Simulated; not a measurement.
## Rh(111) / 5.0 Å vacuum / Tc(0001) under bias

Wanted: I(V), the biased transmission and the potential profile of Rh(111) / 5.0 Å vacuum / Tc(0001).

Calculated with an electronic-structure code; plane-wave DFT, LDA, PAW files; density and current solved under bias between two reservoirs (Landauer), atoms on ideal sites; PAW set dft+soft_1.

**1. The starting structure**

The cell holds 23 atoms: 12 Rh and 11 Tc. Its edges and angles: a = 2.689 Å, b = 2.689 Å, c = 65.982 Å, α = 90.0°, β = 90.0°, γ = 120.0°. It derives from Rh and Tc. Regions: left lead, 12 atoms (12 Rh); right lead, 11 atoms (11 Tc). Vacuum lies along c.

**2. Current against voltage**

The density is solved on a 8×8 mesh with one point along the slab's normal, since vacuum closes the cell; the transmission takes a finer 18×18 mesh, because tunnelling weighs small parts of the zone. The current is taken at 300 K, and the energy step of 0.036 eV resolves that Fermi function; the density is filled with the wider smearing of 0.1 eV, which the coarser mesh needs. The outer part of each lead acts as a reservoir. Both signs of the bias are run because the two electrodes differ.

input.yaml reads:

```yaml
crystal:
  lattice:
    - [2.6891977995, 0.0, 0.0]
    - [-1.3445988998, 2.3289136102, 0.0]
    - [0.0, 0.0, 65.981612057]
  atoms:
    - { symbol: Rh, position: [0.0, 0.0, 0.1060901633] }
    - { symbol: Rh, position: [0.3333333333, 0.6666666667, 0.1393679318] }
    - { symbol: Rh, position: [0.6666666667, 0.3333333333, 0.1726457003] }
    - { symbol: Rh, position: [0.0, 0.0, 0.2059234687] }
    - { symbol: Rh, position: [0.3333333333, 0.6666666667, 0.2392012372] }
    - { symbol: Rh, position: [0.6666666667, 0.3333333333, 0.2724790056] }
    - { symbol: Rh, position: [0.0, 0.0, 0.3057567741] }
    - { symbol: Rh, position: [0.3333333333, 0.6666666667, 0.3390345426] }
    - { symbol: Rh, position: [0.6666666667, 0.3333333333, 0.372312311] }
    - { symbol: Rh, position: [0.0, 0.0, 0.4055900795] }
    - { symbol: Rh, position: [0.3333333333, 0.6666666667, 0.4388678479] }
    - { symbol: Rh, position: [0.6666666667, 0.3333333333, 0.4721456164] }
    - { symbol: Tc, position: [0.6666666667, 0.3333333333, 0.5479243045] }
    - { symbol: Tc, position: [0.3333333333, 0.6666666667, 0.5825228577] }
    - { symbol: Tc, position: [0.6666666667, 0.3333333333, 0.6171214109] }
    - { symbol: Tc, position: [0.3333333333, 0.6666666667, 0.6517199642] }
    - { symbol: Tc, position: [0.6666666667, 0.3333333333, 0.6863185174] }
    - { symbol: Tc, position: [0.3333333333, 0.6666666667, 0.7209170706] }
    - { symbol: Tc, position: [0.6666666667, 0.3333333333, 0.7555156238] }
    - { symbol: Tc, position: [0.3333333333, 0.6666666667, 0.790114177] }
    - { symbol: Tc, position: [0.6666666667, 0.3333333333, 0.8247127302] }
    - { symbol: Tc, position: [0.3333333333, 0.6666666667, 0.8593112835] }
    - { symbol: Tc, position: [0.6666666667, 0.3333333333, 0.8939098367] }
kpoints:
  mp_grid: { grid: [8, 8, 1] }
hamiltonian:
  xc: lda
  pseudopotentials: { kind: paw, paw: { Rh: "soft_1/Rh.paw" }, xc_functional: pbe }
scf:
  occupations: { method: fermi_dirac, width: 0.1 }
  max_iter: 80
output:
  current_voltage:
    leads: [[5, 6], [16, 18]]
    bias: [0.3, -0.3, 0.6, -0.6]
    kmesh: [18, 18]
    de: 0.036
    electrode_ends: [11, 12]
  write_potential: true
  write_density: true
  volumetric_format: npy
  elf: true
```

Run with:

```
> dft run input.yaml --threads 4 --pin off --max-ram 15360MiB --backend cpu --events-out ev --progress --plain --runs-dir out
```

Numbers of over 12 decimals in the logs are rounded to 6 here.

Log:

```text
Engine: dft, x86_64-unknown-linux-gnu
Pseudopotentials: kind: paw
Pseudopotential: Rh, paw, valence charge 17, recommended cutoff 420 eV (normal), soft_1/Rh.paw
Pseudopotential: Tc, paw, valence charge 15, recommended cutoff 500 eV (normal), Tc.paw
Functional definition: SPW92
  exchange = slater_x
  correlation = pw_c
Crystal: 23 atoms, lattice volume = 413.237 Å³
Basis set: ecut = 500 eV, 10369 PW (Γ)
Bands: 222, of which v1, the nominal top of the filled ones, is band 185 counted from 1 (184 counted from 0)
Symmetry: 6 space group operations
Space group: P3m1 (ITA 156), of the structure as read, at distance tolerance 7.4e-5 Å
k-points: 10 of 64 (time reversal used)
Non-local potential: Rh, projectors of the file, l = 0: 3, l = 1: 2, l = 2: 2, l = 3: 1
Non-local potential: Tc, projectors of the file, l = 0: 3, l = 1: 3, l = 2: 2, l = 3: 2
PAW form: soft (Blöchl's): semilocal exchange-correlation on the pseudo side does not see the compensation charge
PAW frozen core: Rh, regenerated for the run's functional, and the local potential with it (the file was generated under x = pbe(κ = 0.804, μ = 0.219515), c = pbe(β = 0.066725))
PAW frozen core: Tc, regenerated for the run's functional, and the local potential with it (the file was generated under x = pbe(κ = 0.804, μ = 0.219515), c = pbe(β = 0.066725))
PAW one-centre angular grid: Rh, 590 points (default); XC on 64 Gauss nodes
PAW one-centre angular grid: Tc, 590 points (default); XC on 64 Gauss nodes
Initial wavefunctions: pseudopotential atomic-orbital guess
Functional: x = slater, c = lda
SCF iter   1: F=—  HF=-133481.526658 eV  |F-HF|=—  |Δ(HF+E_count)|=         —  Δρ=2.22e-1  dr2=4.75e4  ethr=3.10e-3  ⟨swp⟩=6.8  Hψ=8259  notcnv=0  defer=5
preconditioner: auto → LDOS  [metal: Δε(μ)=0.043 eV  Ē_g=5.144 eV  σ=0.100 eV  W_gap=0.11  n_scr=56 (ndim 8)  ℏωp=24.8 eV  f_vac=0.190  D(μ)=32.54/eV (n_scr^D=408)  β→1.0]
SCF iter   2: F=—  HF=-133448.282974 eV  |F-HF|=—  |Δ(HF+E_count)|=    3.32e1  Δρ=1.17e-1  dr2=1.28e3  ethr=3.10e-3  ⟨swp⟩=3.9  Hψ=6013  notcnv=0  defer=26
SCF iter   3: F=—  HF=-133435.104551 eV  |F-HF|=—  |Δ(HF+E_count)|=    1.32e1  Δρ=3.83e-2  dr2=6.83e1  ethr=3.10e-3  ⟨swp⟩=3.2  Hψ=5868  notcnv=0  defer=34
SCF iter   4: F=—  HF=-133433.943932 eV  |F-HF|=—  |Δ(HF+E_count)|=    1.16e0  Δρ=2.20e-2  dr2=7.90e0  ethr=3.10e-3  ⟨swp⟩=2.7  Hψ=4700  notcnv=0  defer=39
SCF iter   5: F=—  HF=-133433.360675 eV  |F-HF|=—  |Δ(HF+E_count)|=   5.83e-1  Δρ=4.73e-3  dr2=1.64e0  ethr=2.14e-3  ⟨swp⟩=2.4  Hψ=3677  notcnv=0  defer=42
SCF iter   6: F=—  HF=-133433.315666 eV  |F-HF|=—  |Δ(HF+E_count)|=   4.50e-2  Δρ=2.15e-3  dr2=9.48e-2  ethr=4.44e-4  ⟨swp⟩=2.2  Hψ=3382  notcnv=0  defer=42
SCF iter   7: F=—  HF=-133433.311365 eV  |F-HF|=—  |Δ(HF+E_count)|=   4.30e-3  Δρ=7.54e-4  dr2=2.46e-2  ethr=2.57e-5  ⟨swp⟩=2.4  Hψ=3184  notcnv=0  defer=43
SCF iter   8: F=—  HF=-133433.311078 eV  |F-HF|=—  |Δ(HF+E_count)|=   2.88e-4  Δρ=3.45e-4  dr2=2.48e-3  ethr=6.66e-6  ⟨swp⟩=1.7  Hψ=2611  notcnv=0  defer=43
SCF iter   9: F=—  HF=-133433.310995 eV  |F-HF|=—  |Δ(HF+E_count)|=   8.28e-5  Δρ=7.90e-5  dr2=1.67e-4  ethr=6.72e-7  ⟨swp⟩=2.0  Hψ=3161  notcnv=0  defer=43
SCF iter  10: F=—  HF=-133433.310960 eV  |F-HF|=—  |Δ(HF+E_count)|=   3.50e-5  Δρ=2.96e-5  dr2=8.47e-6  ethr=4.52e-8  ⟨swp⟩=2.1  Hψ=3210  notcnv=0  defer=43
SCF iter  11: F=—  HF=-133433.312735 eV  |F-HF|=—  |Δ(HF+E_count)|=   1.77e-3  Δρ=1.22e-5  dr2=1.41e-6  ethr=2.29e-9  ⟨swp⟩=2.9  Hψ=3889  notcnv=0  defer=43
SCF iter  12: F=—  HF=-133433.312735 eV  |F-HF|=—  |Δ(HF+E_count)|=   3.27e-7  Δρ=3.71e-6  dr2=2.25e-7  ethr=3.83e-10  ⟨swp⟩=2.3  Hψ=3180  notcnv=0  defer=43
SCF iter  13: F=-133433.312735 eV  HF=-133433.312735 eV  |F-HF|=3.97e-8  |Δ(HF+E_count)|=   3.52e-8  Δρ=1.15e-6  dr2=4.26e-8  ethr=2.71e-11  ⟨swp⟩=10.0  Hψ=5893  notcnv=0
SCF 1 converged in 13 iterations: F = -133433.312735 eV  dr2 = 4.26e-8
  greatest PAW one-centre occupation: 0.998 electrons in one spin orbital (limit 2), on the Rh atom at site 2 (counted from 0), in its partial waves of l = 0
bias +0 V, iteration  1: dr2 1.74e-1 eV, mean Fermi level 16.1315 eV
bias +0 V, iteration  2: dr2 9.33e-3 eV, mean Fermi level 16.1314 eV
bias +0 V, iteration  3: dr2 1.75e-3 eV, mean Fermi level 16.1310 eV
bias +0 V, iteration  4: dr2 1.64e-4 eV, mean Fermi level 16.1327 eV
bias +0 V, iteration  5: dr2 7.78e-6 eV, mean Fermi level 16.1334 eV
bias +0 V, iteration  6: dr2 1.85e-6 eV, mean Fermi level 16.1335 eV
bias +0 V, iteration  7: dr2 1.64e-7 eV, mean Fermi level 16.1337 eV
bias +0 V, iteration  8: dr2 1.61e-8 eV, mean Fermi level 16.1337 eV
bias +0.3 V, iteration  1: dr2 4.69e2 eV, mean Fermi level 16.0914 eV
bias +0.3 V, iteration  2: dr2 8.89e1 eV, mean Fermi level 16.1122 eV
bias +0.3 V, iteration  3: dr2 1.66e0 eV, mean Fermi level 16.1265 eV
bias +0.3 V, iteration  4: dr2 9.06e-3 eV, mean Fermi level 16.1289 eV
bias +0.3 V, iteration  5: dr2 7.81e-5 eV, mean Fermi level 16.1291 eV
bias +0.3 V, iteration  6: dr2 2.80e-5 eV, mean Fermi level 16.1291 eV
bias +0.3 V, iteration  7: dr2 1.93e-5 eV, mean Fermi level 16.1285 eV
bias +0.3 V, iteration  8: dr2 7.80e-6 eV, mean Fermi level 16.1286 eV
bias +0.3 V, iteration  9: dr2 2.49e-7 eV, mean Fermi level 16.1288 eV
bias +0.3 V, iteration 10: dr2 2.90e-8 eV, mean Fermi level 16.1288 eV
bias -0.3 V, iteration  1: dr2 9.16e-2 eV, mean Fermi level 16.1386 eV
bias -0.3 V, iteration  2: dr2 5.31e-4 eV, mean Fermi level 16.1385 eV
bias -0.3 V, iteration  3: dr2 7.15e-5 eV, mean Fermi level 16.1388 eV
bias -0.3 V, iteration  4: dr2 1.69e-5 eV, mean Fermi level 16.1387 eV
bias -0.3 V, iteration  5: dr2 1.05e-6 eV, mean Fermi level 16.1387 eV
bias -0.3 V, iteration  6: dr2 8.17e-8 eV, mean Fermi level 16.1387 eV
[...]
bias -0.6 V, iteration  1: dr2 4.25e-1 eV, mean Fermi level 16.1436 eV
bias -0.6 V, iteration  2: dr2 9.20e-3 eV, mean Fermi level 16.1440 eV
bias -0.6 V, iteration  3: dr2 1.91e-3 eV, mean Fermi level 16.1449 eV
bias -0.6 V, iteration  4: dr2 3.52e-4 eV, mean Fermi level 16.1446 eV
bias -0.6 V, iteration  5: dr2 4.24e-6 eV, mean Fermi level 16.1446 eV
bias -0.6 V, iteration  6: dr2 1.02e-6 eV, mean Fermi level 16.1446 eV
bias -0.6 V, iteration  7: dr2 1.20e-7 eV, mean Fermi level 16.1446 eV
bias -0.6 V, iteration  8: dr2 4.89e-9 eV, mean Fermi level 16.1446 eV
transmission: 163 of 1628 steps passed
transmission: 326 of 1628 steps passed
[...]
transmission: 1628 of 1628 steps passed
WARN: The output density's exchange-correlation potential varies sharply where the density is thin. Do not read a vacuum level from v_tot or v_xc, or from such a field of the output density. On a cell that repeats whose density bears no net charge and no dipole along the vacuum's axis use v_es (v_loc + v_h of the components); under efield.dipole_correction with no amplitude use v_es + v_field, which holds any externa [...]
SCF converged after 13 iterations
Free energy (F): -133433.312735 eV
Harris-Foulkes:  -133433.312735 eV  (|F-HF|=3.97e-8)
Internal energy: -133432.286625 eV  (E = F + TS)
E sigma→0 (E₀):  -133432.799680 eV
Entropy (-TS):   -1.026110 eV (-44.613 meV/atom)
Fermi energy:    16.128679 eV
--- Per-component energies (eV) ---
  E_band       = -3843.037936
  E_kinetic    = 13290.079396
  E_local      = -658895.071052  (includes V_loc(G=0)·N_el)
  E_nonlocal   = 6872.972066
  E_hartree    = 323010.246922
  E_xc         = -5013.764277
  E_vxc        = -6257.314275  (∫ρ·V_xc dr)
  E_paw        = -76562.924766  (= ΣΔE_a)
  E_vpaw       = -4874.162591  (= ΣTr[D̂ρ^β])
  E_aug_tail   = -0.000126  (compensation charges beyond the density's cutoff)
  E_ewald      = 263853.076496
  E_core_change = 13.098715  (= ΣΔE_core)
  E_smearing   = -1.026110  (= −TS)
  E_closure    = -0.000000  (closes the sum)
  Σ components = -133433.312735   (vs F -133433.312735, Δ=0.00e0)
--- Band table (eV; the first three rows and the last of 10) ---
  k-point 0: bands = [... 181 lower, 15.0896, 15.0995, 15.0995, 15.1166, 15.1166, 15.1865, 15.1865, 15.3571, ... 33 higher]
  k-point 1: bands = [... 181 lower, 15.0355, 15.0948, 15.1506, 15.1669, 15.1679, 15.1871, 15.2640, 15.2652, ... 33 higher]
  k-point 2: bands = [... 181 lower, 15.3661, 15.4167, 15.4812, 15.5553, 15.6393, 15.6448, 15.6874, 15.8057, ... 33 higher]
  k-point 9: bands = [... 181 lower, 16.0883, 16.1703, 16.2677, 16.2752, 16.3305, 16.4557, 16.4651, 16.5603, ... 33 higher]
--- Current–voltage curve ---
  leads      : [5, 6] from 7.00 to 31.15 and [16, 18] from 36.15 to 58.98 Å, reservoirs outside 22.37 and 44.45
  electrodes : end at 31.15 and 36.15 Å
  density    : 243 bands, filled at a thermal energy of 1.000e-1 eV; current at 300 K
  bias (V)   current (A)   every other point   every other energy   edges, levels   drop (V)   electrons moved   misfit (meV)   iterations
        +0      0.0000e0            0.0000e0             0.0000e0        0.0000e0     +0.000            0.00e0           55.6   8
      +0.3     1.8380e-6           2.1052e-6            1.8407e-6       1.3263e-9     +0.281           3.76e-3           46.4   10
      -0.3    -1.8492e-6          -1.6541e-6           -1.8627e-6       2.1985e-9     -0.285          -3.72e-3           63.7   6
      +0.6     3.7824e-6           4.2548e-6            3.8057e-6       9.1046e-8     +0.564           7.85e-3           43.6   7
      -0.6    -3.1160e-6          -2.9260e-6           -3.1106e-6       5.3720e-8     -0.575          -6.26e-3           70.0   8
  At 0 V the conductance is 6.7106e-6 S, 1.0715e14 S/m².
```

Elapsed: 16 min, on 4 threads of AMD EPYC 9R14 (Zen 4), shared host; peak memory 3.5 GiB; 42 min of CPU time.

In the SCF lines HF is the Harris–Foulkes energy and dr2 the Hartree energy of the density residual, in eV; the loop may stop once dr2 is under the threshold and the program's other checks hold. Hψ counts applications of the Hamiltonian.

This step gave:

- free energy: -133433.3127 eV
- energy at zero smearing: -133432.7997 eV
- Fermi energy: 16.13 eV
- conductance at 0 V: 1.07e14 S/m²
- conductance at 0 V per cell: 0.08661 G₀
- current at 0.3 V: 1.84e-6 A
- voltage drop at 0.3 V: 0.2808 V
- current at -0.3 V: -1.85e-6 A
- voltage drop at -0.3 V: -0.2852 V
- current at 0.6 V: 3.78e-6 A
- voltage drop at 0.6 V: 0.5635 V
- current at -0.6 V: -3.12e-6 A
- voltage drop at -0.6 V: -0.5751 V
- cell area: 6.263 Å²
- I/V at the lowest positive bias, per cell: 0.07907 G₀

Cell area 6.263 Å². Current through one cell, I against bias:

```
bias (V)  current through one cell, I (μA)
  -0.600                             -3.12
  -0.300                             -1.85
   0.000                                 0
   0.300                              1.84
   0.600                              3.78
```

Curves for up to five of the biases; the window between the two Fermi levels is ±V/2. The transmission per spin, zone mean by energy, zero at the mean Fermi level; read off at these points:

```
energy (eV)     0 V   0.3 V  -0.3 V   0.6 V  -0.6 V
     -0.576       -       -       -  0.0421  0.0743
     -0.504       -       -       -  0.0539  0.0934
     -0.468       -       -       -  0.0685  0.0844
     -0.396       -  0.0556  0.0557  0.0862  0.0883
     -0.360       -  0.0572  0.0641  0.0833  0.0896
     -0.288  0.0522  0.0887  0.0445  0.0818  0.0789
     -0.216  0.0742  0.0955  0.0575  0.0878  0.0594
     -0.180  0.0793  0.0866  0.0491  0.0868  0.0596
     -0.144   0.113  0.0837  0.0509  0.0893  0.0459
     -0.108   0.103   0.109  0.0622  0.0807  0.0420
     -0.072  0.0843  0.0835  0.0737  0.0707  0.0483
      0.000  0.0789  0.0847   0.115  0.0660  0.0561
      0.072  0.0890  0.0621  0.0839  0.0824  0.0743
      0.108   0.110  0.0530  0.0804  0.0781  0.0809
      0.180  0.0694  0.0694  0.0861  0.0816  0.0796
      0.216  0.0591  0.0938  0.0814  0.0979  0.0809
      0.288  0.0630  0.0780  0.0651  0.0801  0.0791
      0.360       -  0.0965  0.0512  0.0766  0.0669
      0.396       -  0.0954  0.0491  0.0770  0.0617
      0.468       -       -       -  0.0785  0.0481
      0.504       -       -       -  0.0707  0.0463
      0.576       -       -       -  0.0597  0.0540
```

The open channels of the leads at 0 V, zone mean by energy, zero at the Fermi level:

| energy (eV) | channels left | channels right |
| --- | --- | --- |
| -0.288 | 1.74 | 1.57 |
| -0.252 | 1.69 | 1.63 |
| -0.216 | 1.67 | 1.48 |
| -0.180 | 1.63 | 1.61 |
| -0.144 | 1.61 | 1.61 |
| -0.108 | 1.69 | 1.5 |
| -0.072 | 1.65 | 1.54 |
| -0.036 | 1.70 | 1.5 |
| 0.000 | 1.78 | 1.54 |
| 0.036 | 1.78 | 1.59 |
| 0.072 | 1.91 | 1.61 |
| 0.108 | 1.94 | 1.65 |
| 0.144 | 1.96 | 1.56 |
| 0.180 | 1.89 | 1.5 |
| 0.216 | 1.94 | 1.45 |
| 0.252 | 1.93 | 1.51 |
| 0.288 | 1.98 | 1.54 |

The Hartree potential energy less that at 0 V, planar mean by z:

| z (Å) | 0.3 V (eV) | -0.3 V (eV) | 0.6 V (eV) | -0.6 V (eV) |
| --- | --- | --- | --- | --- |
| 0.0 | -0.00885 | 0.00872 | -0.0162 | 0.0176 |
| 2.5 | 0.0630 | -0.0628 | 0.128 | -0.125 |
| 5.0 | 0.131 | -0.131 | 0.263 | -0.261 |
| 7.5 | 0.145 | -0.145 | 0.291 | -0.289 |
| 10.0 | 0.144 | -0.145 | 0.291 | -0.289 |
| 12.5 | 0.143 | -0.144 | 0.288 | -0.287 |
| 15.0 | 0.141 | -0.143 | 0.285 | -0.286 |
| 17.5 | 0.141 | -0.142 | 0.284 | -0.285 |
| 20.0 | 0.142 | -0.143 | 0.286 | -0.286 |
| 22.5 | 0.142 | -0.143 | 0.285 | -0.285 |
| 25.0 | 0.140 | -0.141 | 0.281 | -0.283 |
| 27.5 | 0.138 | -0.139 | 0.275 | -0.278 |
| 30.0 | 0.137 | -0.139 | 0.273 | -0.277 |
| 32.5 | 0.113 | -0.120 | 0.225 | -0.236 |
| 35.0 | -0.115 | 0.109 | -0.242 | 0.180 |
| 37.5 | -0.131 | 0.134 | -0.268 | 0.269 |
| 40.0 | -0.135 | 0.140 | -0.274 | 0.282 |
| 42.5 | -0.139 | 0.144 | -0.280 | 0.292 |
| 45.0 | -0.144 | 0.147 | -0.289 | 0.298 |
| 47.5 | -0.147 | 0.150 | -0.294 | 0.302 |
| 50.0 | -0.151 | 0.152 | -0.301 | 0.306 |
| 52.5 | -0.154 | 0.154 | -0.306 | 0.309 |
| 55.0 | -0.154 | 0.155 | -0.307 | 0.310 |
| 57.5 | -0.155 | 0.155 | -0.308 | 0.311 |
| 60.0 | -0.156 | 0.155 | -0.309 | 0.312 |
| 62.5 | -0.108 | 0.108 | -0.215 | 0.216 |
| 65.0 | -0.0371 | 0.0368 | -0.0726 | 0.0739 |

ELF in the ca plane at fractional y = 0.333, with atoms of Rh and Tc within 0.2 Å of it. It is the smooth field of the valence electrons, not physical close to the nuclei.

Ten even steps from '0' (0.02) to '9' (0.75), each cell a mean:
```
32233222232234676421000011258874433333336885
23332222222335898621000001288795343344349788
23332222233335899621000000397486354345359569
23322222222335898621000001279895443334348898
32233222333233565321000011247753433333335774
23444233454222233321000022333333324652333333
23554333455322233322100023443333325752343333
23444232344222333221000012234433324542333433
```
Columns run along c (16.0 Å, from fractional 0.39 to 0.63 of the cell), rows up along a (2.7 Å). Atoms in or near the plane, at fractional coordinates: Rh at (0.47, 0.67), Tc at (0.55, 0.67), Tc at (0.62, 0.67).

Valence density in the ca plane at fractional y = 0.333, with atoms of Rh and Tc within 0.2 Å of it. It is the smooth field of the valence electrons, not physical close to the nuclei.

Ten steps, logarithmic in the rise over the least value, from '0' (0 e/Å³) to '9' (13 e/Å³), each cell a mean:
```
22333222333224676420000000246764223332235775
32222212222236898631000001368875322222247887
32222111222236999631000001378885322222258887
32222212222235898621000001268875322222247886
22333222343223566310000000246653223433235664
23454323454322333210000000123332234543223333
23565323565322222210000000122322234553222332
23454323454322343210000000123432234543223443
```
Columns run along c (16.0 Å, from fractional 0.39 to 0.63 of the cell), rows up along a (2.7 Å). Atoms in or near the plane, at fractional coordinates: Rh at (0.47, 0.67), Tc at (0.55, 0.67), Tc at (0.62, 0.67).

Electrostatic potential energy in the ca plane at fractional y = 0.333, with atoms of Rh and Tc within 0.2 Å of it. With pseudopotentials it is smooth inside the atoms' cores, unlike the true potential.

Values in eV, 5 rows by 16 columns, each cell a mean:
```
 14  12  17  12  12 -35  -1  21  21  12 -52  -3  13  14 -11 -46
 15  17  19  17   7 -59 -13  20  21   7 -88 -23  16  16 -34 -81
 15  12  17  11  12 -33   0  21  21  12 -49  -2  12  13 -10 -44
 10  -5  12  -8  14   9  17  21  21  18   8  14   1   4  13   9
  9  -5  12  -7  14   9  17  21  21  18   9  14   1   4  13   9
```
Columns run along c (16.0 Å, from fractional 0.39 to 0.63 of the cell; values clipped at the 3rd and 97th percentile), rows up along a (2.7 Å). Atoms in or near the plane, at fractional coordinates: Rh at (0.47, 0.67), Tc at (0.55, 0.67), Tc at (0.62, 0.67).

The biased cycles converged, and the potential of a lead differs from one period to the next by at most 70 meV, more than the few hundredths of an eV wanted.

By hand: at 0.6 V the transmission averages 0.0825 per spin between −V/2 and V/2, so I ≈ G0 T V = 7.748×10⁻⁵ S × 0.0825 × 0.6 V = 3.8e-6 A, against 3.8e-6 A from the program's sum.

**3. Slope of the curve**

This step: plane-wave DFT, LDA, PAW files; density and current solved under bias between two reservoirs (Landauer), differences of the sweep; PAW set dft+soft_1.

Table of dI/dV by differences by bias:

```csv
bias (V),dI/dV by differences (G0 a cell)
-0.450,0.0545
-0.150,0.0796
0.150,0.0791
0.450,0.0836
```

Rectification, by row:

```
|V| (V)  I(+V) / |I(-V)|
    0.3           0.9939
    0.6            1.214
```

**4. Results**

```yaml
conductance_at_0_v: 1.1e14 S/m²
current_density_at_minus_0p6_v: -4.98e13 A/m²
current_density_at_minus_0p3_v: -2.95e13 A/m²
current_density_at_0p3_v: 2.93e13 A/m²
current_density_at_0p6_v: 6.04e13 A/m²
voltage_drop_at_0p6_v: 0.564 V
```

What this shows: The junction passes 6.0e13 A/m² at 0.6 V and has a conductance of 1.1e14 S/m² at 0 V. With 0.087 G0 per surface cell the junction lies between tunnelling and contact. 93.9 % of the bias falls between the cuts in the two leads at 0.6 V, the rest at the reservoirs. From 0.3 to 0.6 V in size, I/V changes by a factor of 1.0 on the positive branch (near linear) and 0.84 on the negative one (sublinear). At ±0.6 V the current is 1.2 times larger when the lower lead has the higher Fermi level, and the half mesh gives the same sense (1.5). The leads' potential fails to repeat by up to 70 meV, more than the few hundredths of an eV wanted. On every other k-point the current differs by up to 15 % (at 0.3 V), so the mesh isn't converged. Tc(0001) is compressed by 1.9 % in plane to fit Rh(111), at its own atomic volume.

[Logs are printed without paths, hosts, clocks, repeated set-up lines and the standing remarks that a program may print on its own settings, such as how far it seeks lower states.]

[Hosts, paths, dates, database ids (printed as entryN), source tags and the programs' standing remarks are cut or masked in the printed files.]
